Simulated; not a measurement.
# Simulated STM of Ti2CO2 MXene, 2 layers, AB, part 3 of 4

Wanted: filled- and empty-state images of Ti2CO2 MXene, 2 layers, AB.

Plane-wave DFT, PBE-D3(BJ), built-in PAW (the session's first sound run).

So far. Step 2 (Relaxing the slab): The lattice constant a goes from 3.100 to 3.009 Å. Step 3 (Images and spectra): Over the biases and setpoints the corrugation runs from 0.033 to 0.15 Å.

### 4. Another functional: hamiltonian.xc = "lda"

This step: plane-wave DFT, LDA, built-in PAW; Tersoff-Hamann images, but for the change named below.

The geometry is kept and the functional is LDA; other changes against the main runs: but for the change named below files and no dispersion term, which doesn't act on the electrons.

input.yaml reads:

```yaml
crystal:
  lattice:
    - [3.0086599961, 0.0, 0.0]
    - [-1.5043299981, 2.605575988, 0.0]
    - [0.0, 0.0, 28.7522606864]
  atoms:
    - { symbol: O, position: [0.3333333333, 0.6666666667, 0.2956289279] }
    - { symbol: Ti, position: [0.6666666667, 0.3333333333, 0.3274398063] }
    - { symbol: C, position: [0.0, 0.0, 0.3727026464] }
    - { symbol: Ti, position: [0.3333333333, 0.6666666667, 0.4179643128] }
    - { symbol: O, position: [0.6666666667, 0.3333333333, 0.4496263729] }
    - { symbol: O, position: [0.6666666667, 0.3333333333, 0.5503736271] }
    - { symbol: Ti, position: [0.0, 0.0, 0.5820356872] }
    - { symbol: C, position: [0.3333333333, 0.6666666667, 0.6272973536] }
    - { symbol: Ti, position: [0.6666666667, 0.3333333333, 0.6725601937] }
    - { symbol: O, position: [0.0, 0.0, 0.7043710721] }
kpoints:
  mp_grid: { grid: [24, 24, 1] }
hamiltonian:
  xc: lda
scf:
  occupations: { method: fermi_dirac, width: 0.05 }
  convergence: { dr2_threshold: 1.0e-09 }
  n_extra_bands: 18
efield:
  axis: 3
  dipole_correction: true
  ramp_position: 0.97
  ramp_width: 0.06
output:
  band_densities: [{ e_range: [-2.0, 0] }, { e_range: [0, 2.0] }]
  write_potential: true
  write_density: true
  volumetric_format: npy
```

Launch:

```sh
$ dft run input.yaml --threads 4 --pin off --max-ram 6144MiB --backend cpu --events-out ev --progress --plain --runs-dir out
```

Numbers of over 12 decimals in the logs are rounded to 6 here.

The program printed:

```text
[...]
Crystal: 10 atoms, lattice volume = 225.397 Å³
Basis set: ecut = 420 eV, 4249 PW (Γ)
Bands: 58, of which v1, the nominal top of the filled ones, is band 40 counted from 1 (39 counted from 0)
Symmetry: 6 space group operations
k-points: 61 of 576 (time reversal used)
[...]
SCF iter   1: F=—  HF=-12519.253128 eV  |F-HF|=—  |Δ(HF+E_count)|=         —  Δρ=1.10e-2  dr2=2.72e-1  ethr=1.77e-3  p=-0.000 e·Å  D=-1.45e-15 V/Å  ΔV_dip=0.00 eV  dr2_dipole=8.29e-8  V_vac-E_F(+/−)=5.54/5.54 eV  ⟨swp⟩=6.6  Hψ=15575  notcnv=0  defer=182
[...]
SCF iter  15: F=-12519.193175 eV  HF=-12519.193175 eV  |F-HF|=3.82e-11  |Δ(HF+E_count)|=   1.09e-9  Δρ=2.94e-7  dr2=2.60e-10  ethr=1.25e-12  p=-0.000 e·Å  D=-1.67e-7 V/Å  ΔV_dip=0.00 eV  dr2_dipole=1.19e-12  V_vac-E_F(+/−)=6.14/6.14 eV  ⟨swp⟩=11.3  Hψ=14687  notcnv=0
SCF 1 converged in 15 iterations: F = -12519.193175 eV  dr2 = 2.60e-10
[...]
SCF converged after 15 iterations
Free energy (F): -12519.193175 eV
[...]
Internal energy: -12519.191713 eV  (E = F + TS)
E sigma→0 (E₀):  -12519.192444 eV
Entropy (-TS):   -0.001462 eV (-0.146 meV/atom)
Fermi energy:    2.221754 eV
Dipole field:    D = 0.000001 V/Å  (p = 0.000002 e·Å, saw-weighted, corrected)
Work function:   Φ+ = 6.1378 eV   Φ− = 6.1379 eV
[...]
--- Band table (eV; the first three rows and the last of 61) ---
  k-point 0: bands = [... 36 lower, 2.1519, 2.1519, 2.1670, 2.1670, 2.7585, 2.7585, 2.7593, 2.7593, ... 14 higher]
  k-point 1: bands = [... 36 lower, 1.8865, 1.9003, 1.9727, 1.9854, 2.8896, 2.8918, 2.9370, 2.9423, ... 14 higher]
  k-point 2: bands = [... 36 lower, 1.3944, 1.3975, 1.6642, 1.6750, 2.9508, 2.9618, 3.2237, 3.2308, ... 14 higher]
  k-point 60: bands = [... 36 lower, -0.8684, -0.7052, -0.7052, -0.5079, 3.2929, 3.2929, 3.7021, 3.7021, ... 14 higher]
--- Band densities, each state counted as filled ---
  window                                       electrons  max residual (eV)  cut levels
  e_range: [-2, 0]                              4.770833             4.1e-6           0
  e_range: [0, 2]                              12.722222             4.8e-4           0
```

Run time: 61 s. Hardware: 4 threads of Arm Neoverse N1, shared host; peak memory 1.1 GiB; 4 min of CPU time.

This step gave:

```
energy at zero smearing : -12519.1924 eV
dipole along the normal : 1.51e-6 e·Å
decay constant at -2 V  : 1.417 Å⁻¹
decay constant at +2 V  : 1.217 Å⁻¹
```

Tip height over the top atom over a1 and a2. Constant current at the density 1.925e-06 e/Å^3, sample bias -2 V.

Values in Å, 12 rows by 16 columns, each cell a mean:
```
3.55 3.55 3.54 3.53 3.51 3.50 3.49 3.48 3.48 3.49 3.50 3.51 3.53 3.54 3.55 3.55
3.54 3.53 3.52 3.51 3.50 3.49 3.48 3.48 3.49 3.49 3.51 3.52 3.53 3.54 3.54 3.54
3.52 3.52 3.51 3.50 3.49 3.48 3.48 3.48 3.49 3.50 3.51 3.52 3.52 3.53 3.53 3.53
3.50 3.50 3.49 3.48 3.48 3.48 3.48 3.48 3.49 3.49 3.50 3.51 3.51 3.51 3.51 3.51
3.49 3.48 3.48 3.48 3.48 3.48 3.48 3.48 3.48 3.49 3.49 3.49 3.49 3.49 3.49 3.49
3.48 3.48 3.48 3.48 3.48 3.48 3.48 3.48 3.48 3.48 3.47 3.47 3.47 3.47 3.47 3.48
3.48 3.49 3.49 3.49 3.49 3.49 3.49 3.48 3.47 3.47 3.46 3.46 3.46 3.46 3.47 3.47
3.50 3.50 3.51 3.51 3.51 3.50 3.49 3.48 3.47 3.46 3.45 3.45 3.46 3.46 3.48 3.49
3.52 3.52 3.53 3.52 3.52 3.51 3.49 3.48 3.47 3.46 3.46 3.46 3.47 3.48 3.49 3.51
3.54 3.54 3.54 3.53 3.52 3.51 3.49 3.48 3.47 3.46 3.46 3.47 3.48 3.50 3.52 3.53
3.55 3.55 3.55 3.54 3.52 3.51 3.49 3.48 3.47 3.47 3.48 3.49 3.50 3.52 3.53 3.54
3.55 3.55 3.54 3.53 3.52 3.51 3.49 3.48 3.48 3.48 3.49 3.50 3.52 3.53 3.55 3.55
```
Columns: a1 from 0 to 0.958; rows upwards: a2 from 0 to 0.958.

Tip height over the top atom over a1 and a2. Constant current at the density 5.707e-06 e/Å^3, sample bias +2 V.

Ten even steps from '_' (3.486 Å) to '@' (3.520 Å):
```
@@@@@@%%##**++==--::::::::::::--==++**##%%@@@@@@
@@@@%%##**++++==--::::::::::--==++++**##%%@@@@@@
%%%%####**++==----::::::::----==++**####%%%%@@@@
####****++====----::::::----====++****####%%%%%%
##**++++====------::::------====++++**##########
++++++====------::::::------====++++++**********
++====--------::::::::--------====++++++++++++++
------------::::::::::------------==============
--::::::::::::::::::::::::::::------------------
::::::::::::::::::::::::::::::::::::::::::::::::
::::::::::--------::::::::::::................::
::::::::----------::::::::......................
::::::------------::::::......____________......
::::----======----::::::....______________....::
----============----::....________________....::
--==++++++++++==----::....______________....::--
++++++****++++++==--::....____________....::--==
++****##****++++==--::....__________....::--==++
############**++==--::....________....::--==++**
##%%%%%%####**++==--::....______....::--==++**##
%%@@@@%%%%##**++==--::............::--==++**##%%
@@@@@@@@%%##**++==--::..........::--==++**##%%@@
@@@@@@@@%%##**++==--::::....::::--==++**##%%@@@@
@@@@@@%%####++++----::::::::::----++++####%%@@@@
```
Columns: a1 from 0 to 0.958; rows upwards: a2 from 0 to 0.958.

The gap is 0.21 eV.

### 5. Another functional: hamiltonian.xc = "rpbe"

This step: plane-wave DFT, RPBE, built-in PAW; Tersoff-Hamann images, but for the change named below.

The geometry is kept and the functional is RPBE; other changes against the main runs: but for the change named below files and no dispersion term, which doesn't act on the electrons.

Edit input.yaml of step 4 so:

```diff
@@ -19,3 +19,3 @@
 hamiltonian:
-  xc: lda
+  xc: rpbe
 scf:
```

The program printed:

```text
[...]
Crystal: 10 atoms, lattice volume = 225.397 Å³
Basis set: ecut = 420 eV, 4249 PW (Γ)
Bands: 58, of which v1, the nominal top of the filled ones, is band 40 counted from 1 (39 counted from 0)
Symmetry: 6 space group operations
k-points: 61 of 576 (time reversal used)
[...]
SCF iter   1: F=—  HF=-12807.686799 eV  |F-HF|=—  |Δ(HF+E_count)|=         —  Δρ=5.06e-3  dr2=8.53e-2  ethr=1.77e-3  p=-0.000 e·Å  D=-1.45e-15 V/Å  ΔV_dip=0.00 eV  dr2_dipole=8.71e-8  V_vac-E_F(+/−)=5.14/5.14 eV  ⟨swp⟩=6.2  Hψ=14868  notcnv=0  defer=172
[...]
SCF iter  14: F=-12807.674128 eV  HF=-12807.674128 eV  |F-HF|=1.06e-10  |Δ(HF+E_count)|=  1.80e-10  Δρ=2.91e-7  dr2=1.15e-10  ethr=1.25e-12  p=-0.000 e·Å  D=-1.39e-7 V/Å  ΔV_dip=0.00 eV  dr2_dipole=5.94e-13  V_vac-E_F(+/−)=5.59/5.59 eV  ⟨swp⟩=1.1  Hψ=7291  notcnv=0
SCF 1 converged in 14 iterations: F = -12807.674128 eV  dr2 = 1.15e-10
[...]
SCF converged after 14 iterations
Free energy (F): -12807.674128 eV
[...]
Internal energy: -12807.673330 eV  (E = F + TS)
E sigma→0 (E₀):  -12807.673729 eV
Entropy (-TS):   -0.000798 eV (-0.080 meV/atom)
Fermi energy:    2.761768 eV
Dipole field:    D = 0.000001 V/Å  (p = 0.000001 e·Å, saw-weighted, corrected)
Work function:   Φ+ = 5.5897 eV   Φ− = 5.5897 eV
[...]
--- Band table (eV; the first three rows and the last of 61) ---
  k-point 0: bands = [... 36 lower, 2.6441, 2.6441, 2.6586, 2.6586, 3.3403, 3.3403, 3.3411, 3.3411, ... 14 higher]
  k-point 1: bands = [... 36 lower, 2.3921, 2.4056, 2.4797, 2.4922, 3.4607, 3.4626, 3.5055, 3.5101, ... 14 higher]
  k-point 2: bands = [... 36 lower, 1.9031, 1.9086, 2.1812, 2.1918, 3.5236, 3.5338, 3.7893, 3.7959, ... 14 higher]
  k-point 60: bands = [... 36 lower, -0.3768, -0.2239, -0.2239, -0.0362, 3.8658, 3.8658, 4.2981, 4.2981, ... 14 higher]
--- Band densities, each state counted as filled ---
  window                                       electrons  max residual (eV)  cut levels
  e_range: [-2, 0]                              4.322917             4.0e-6           0
  e_range: [0, 2]                              12.513889             5.0e-4           0
```

It took 59 s on 4 threads; peak memory 1.2 GiB.

Numbers from this step:

```yaml
energy_at_zero_smearing: -12807.6737 eV
dipole_along_the_normal: 1.04e-6 e·Å
decay_constant_at_minus_2_v: 1.354 Å⁻¹
decay_constant_at_plus_2_v: 1.129 Å⁻¹
```

Tip height over the top atom over a1 and a2. Constant current at the density 2.675e-06 e/Å^3, sample bias -2 V.

Values in Å, 12 rows by 16 columns, each cell a mean:
```
3.548 3.543 3.534 3.523 3.508 3.497 3.486 3.481 3.483 3.489 3.501 3.513 3.527 3.537 3.545 3.549
3.538 3.531 3.521 3.510 3.496 3.488 3.481 3.480 3.485 3.493 3.506 3.517 3.528 3.536 3.540 3.541
3.522 3.515 3.504 3.495 3.485 3.480 3.477 3.479 3.486 3.494 3.505 3.514 3.522 3.527 3.528 3.527
3.503 3.498 3.489 3.483 3.478 3.475 3.476 3.479 3.485 3.491 3.500 3.505 3.510 3.512 3.512 3.509
3.488 3.485 3.481 3.479 3.476 3.476 3.477 3.479 3.483 3.486 3.490 3.492 3.494 3.495 3.493 3.491
3.480 3.481 3.481 3.482 3.482 3.482 3.481 3.481 3.480 3.479 3.478 3.478 3.478 3.478 3.479 3.479
3.484 3.488 3.491 3.493 3.492 3.490 3.486 3.482 3.476 3.472 3.469 3.467 3.467 3.470 3.474 3.478
3.497 3.503 3.507 3.508 3.504 3.499 3.491 3.483 3.474 3.468 3.463 3.462 3.466 3.472 3.480 3.488
3.515 3.520 3.523 3.521 3.515 3.507 3.494 3.485 3.473 3.466 3.463 3.466 3.474 3.484 3.496 3.506
3.533 3.536 3.535 3.531 3.521 3.510 3.496 3.485 3.474 3.469 3.470 3.476 3.489 3.501 3.514 3.524
3.545 3.546 3.542 3.534 3.522 3.510 3.494 3.484 3.476 3.475 3.480 3.490 3.505 3.517 3.531 3.539
3.550 3.548 3.541 3.532 3.517 3.505 3.491 3.483 3.479 3.482 3.492 3.503 3.519 3.531 3.542 3.548
```
Columns: a1 from 0 to 0.958; rows upwards: a2 from 0 to 0.958.

Tip height over the top atom over a1 and a2. Constant current at the density 9.070e-06 e/Å^3, sample bias +2 V.

Values in Å, 12 rows by 16 columns, each cell a mean:
```
3.522 3.520 3.515 3.510 3.504 3.500 3.495 3.494 3.494 3.497 3.501 3.506 3.512 3.516 3.520 3.522
3.517 3.514 3.510 3.506 3.501 3.499 3.496 3.496 3.498 3.500 3.505 3.508 3.513 3.516 3.518 3.518
3.509 3.507 3.504 3.502 3.499 3.497 3.497 3.497 3.499 3.501 3.504 3.506 3.510 3.511 3.512 3.511
3.502 3.500 3.499 3.498 3.497 3.497 3.497 3.497 3.498 3.499 3.500 3.502 3.503 3.503 3.503 3.502
3.495 3.495 3.496 3.497 3.497 3.497 3.497 3.496 3.495 3.495 3.495 3.494 3.494 3.494 3.494 3.495
3.492 3.494 3.497 3.497 3.498 3.498 3.496 3.495 3.492 3.490 3.488 3.487 3.487 3.487 3.488 3.490
3.494 3.497 3.499 3.501 3.501 3.499 3.495 3.492 3.488 3.486 3.483 3.482 3.482 3.483 3.487 3.490
3.499 3.502 3.505 3.505 3.503 3.500 3.495 3.491 3.485 3.482 3.480 3.480 3.481 3.484 3.489 3.494
3.507 3.509 3.511 3.510 3.506 3.502 3.495 3.490 3.484 3.482 3.480 3.481 3.485 3.489 3.496 3.501
3.515 3.516 3.516 3.513 3.508 3.502 3.495 3.490 3.485 3.483 3.484 3.486 3.491 3.497 3.505 3.510
3.520 3.521 3.519 3.515 3.508 3.502 3.495 3.491 3.487 3.487 3.489 3.493 3.500 3.506 3.513 3.518
3.523 3.522 3.518 3.514 3.507 3.501 3.495 3.492 3.491 3.492 3.496 3.501 3.507 3.513 3.519 3.522
```
Columns: a1 from 0 to 0.958; rows upwards: a2 from 0 to 0.958.

The gap is 0.30 eV.

### 6. Varying the input

This step: plane-wave DFT, PBE-D3(BJ), built-in PAW; Tersoff-Hamann images.

A run with a changed input: it repeats the earlier run that gave the images with kpoints.mp_grid.grid from [24, 24, 1] to [6, 6, 1]; its output block differs too.

Edit input.yaml of step 5 so:

```diff
@@ -17,5 +17,6 @@
 kpoints:
-  mp_grid: { grid: [24, 24, 1] }
+  mp_grid: { grid: [6, 6, 1] }
 hamiltonian:
-  xc: rpbe
+  xc: pbe
+  dispersion: d3bj
 scf:
```

The program printed:

```text
[...]
Crystal: 10 atoms, lattice volume = 225.397 Å³
Basis set: ecut = 420 eV, 4249 PW (Γ)
Bands: 58, of which v1, the nominal top of the filled ones, is band 40 counted from 1 (39 counted from 0)
Symmetry: 6 space group operations
k-points: 7 of 36 (time reversal used)
[...]
SCF iter   1: F=—  HF=-12783.346987 eV  |F-HF|=—  |Δ(HF+E_count)|=         —  Δρ=4.83e-3  dr2=8.15e-2  ethr=1.77e-3  p=-0.000 e·Å  D=-1.45e-15 V/Å  ΔV_dip=0.00 eV  dr2_dipole=1.33e-8  V_vac-E_F(+/−)=5.22/5.22 eV  ⟨swp⟩=6.3  Hψ=1747  notcnv=0  defer=17
[...]
SCF iter  10: F=-12783.330656 eV  HF=-12783.330656 eV  |F-HF|=1.64e-10  |Δ(HF+E_count)|=  7.20e-10  Δρ=3.51e-7  dr2=3.20e-10  ethr=1.25e-12  p=0.000 e·Å  D=3.01e-7 V/Å  ΔV_dip=-0.00 eV  dr2_dipole=1.20e-11  V_vac-E_F(+/−)=5.70/5.70 eV  ⟨swp⟩=12.0  Hψ=1535  notcnv=0
SCF 1 converged in 10 iterations: F = -12783.330656 eV  dr2 = 3.20e-10
[...]
SCF converged after 10 iterations
Free energy (F): -12783.330656 eV
[...]
Internal energy: -12783.324857 eV  (E = F + TS)
E sigma→0 (E₀):  -12783.327757 eV
Entropy (-TS):   -0.005799 eV (-0.580 meV/atom)
Fermi energy:    2.654527 eV
Dipole field:    D = -0.000004 V/Å  (p = -0.000005 e·Å, saw-weighted, corrected)
Work function:   Φ+ = 5.6984 eV   Φ− = 5.6983 eV
[...]
--- Band table (eV; the first three rows and the last of 7) ---
  k-point 0: bands = [... 36 lower, 2.5130, 2.5130, 2.5278, 2.5278, 3.1746, 3.1746, 3.1754, 3.1754, ... 14 higher]
  k-point 1: bands = [... 36 lower, 1.4448, 1.4720, 1.4805, 1.5852, 3.1941, 3.2327, 3.8725, 3.8788, ... 14 higher]
  k-point 2: bands = [... 36 lower, 0.6798, 0.7073, 0.9484, 0.9543, 2.9494, 2.9924, 4.2422, 4.2459, ... 14 higher]
  k-point 6: bands = [... 36 lower, -0.5105, -0.3544, -0.3544, -0.1631, 3.7024, 3.7024, 4.1212, 4.1212, ... 14 higher]
--- Band densities, each state counted as filled ---
  window                                       electrons  max residual (eV)  cut levels
  e_range: [-2, 0]                              4.166667             3.0e-6           0
  e_range: [0, 2]                              12.555556             4.7e-4           0
```

The job ended after 5.8 s (4 threads; peak memory 0.62 GiB; 22 s of CPU time).

| quantity | this run | earlier run | difference |
| --- | --- | --- | --- |
| decay constant at -2 V (Å⁻¹) | 1.378 | 1.374 | 0.0039 |
| corrugation at -2 V, setpoint from 3.5 Å (Å) | 0.1023 | 0.09542 | 0.0069 |
| decay constant at +2 V (Å⁻¹) | 1.234 | 1.157 | 0.078 |
| corrugation at +2 V, setpoint from 3.5 Å (Å) | 0.04985 | 0.04049 | 0.0094 |

What moves beyond 0.01 in its unit (for the dipole 0.5 % and 5e-5 e·Å, for corrugations under 0.1 Å a tenth of their size): decay constant at +2 V (+0.0775 Å⁻¹) and corrugation at +2 V, setpoint from 3.5 Å (+0.00936 Å).

The change shows in the results, which are not taken further.

(Part 3 of 4 ends here.)

[Logs are printed without paths, hosts, clocks, repeated set-up lines and the standing remarks that a program may print on its own settings, such as how far it seeks lower states.]

[Hosts, paths, dates, database ids (printed as entryN), source tags and the programs' standing remarks are cut or masked in the printed files.]
